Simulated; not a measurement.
Entries from a set of simulations; values are calculated unless marked as measured.

SrIrS3: relaxing a made-up structure. It takes space group Pm-3m (No. 221, cubic). Conventional cell: a = 4.763 Å, b = 4.763 Å, c = 4.763 Å, α = 90.00°, β = 90.00°, γ = 90.00°. Ir has 6 S at 2.38 Å nearest. Nearest to Sr lie 12 S at 3.37 Å. S has 2 Ir at 2.38 Å and 4 Sr at 3.37 Å nearest. Farther neighbours and most contacts between anions are not listed. The calculation used DFT, PBE, plane-wave PAW, files of the set soft_1, scalar-relativistic, no spin, cell and ions relaxed at zero pressure; PAW set soft_1, with cutoff 420 eV, 6×6×6 k-mesh, Fermi-Dirac occupations, smearing width 0.05 eV, PAW set soft 1. The space group, relaxed is Pm-3m. The conventional cell is a = 4.763, b = 4.763, c = 4.763 Å; α = 90.0°, β = 90.0°, γ = 90.0° and the volume per atom is 21.61 Å³ (guess 20.86). It took 1 run, 8.6 s in all on 4 threads of Intel Xeon 6975P-C (Granite Rapids), shared host (the runs of this entry). SrIrS3 relaxes to Pm-3m with a = 4.763, b = 4.763 and c = 4.763 Å. The guessed volume was 3 % too small. This run has no spin polarisation although its electron count is odd. Spin-orbit coupling is left out, which can matter for elements this heavy. The runs have no spin, and magnetism wasn't tested.

```
Ir Sr S
1.0
     4.76282    0.00000    0.00000
     0.00000    4.76282    0.00000
     0.00000    0.00000    4.76282
Ir Sr S
1 1 3
Cartesian
  2.3814 2.3814 2.3814
  0.0000 0.0000 0.0000
  2.3814 2.3814 0.0000
  2.3814 0.0000 2.3814
  0.0000 2.3814 2.3814
```

[Logs are printed without paths, hosts, clocks, repeated set-up lines and the standing remarks that a program may print on its own settings, such as how far it seeks lower states.]

[Hosts, paths, dates, database ids (printed as entryN), source tags and the programs' standing remarks are cut or masked in the printed files.]
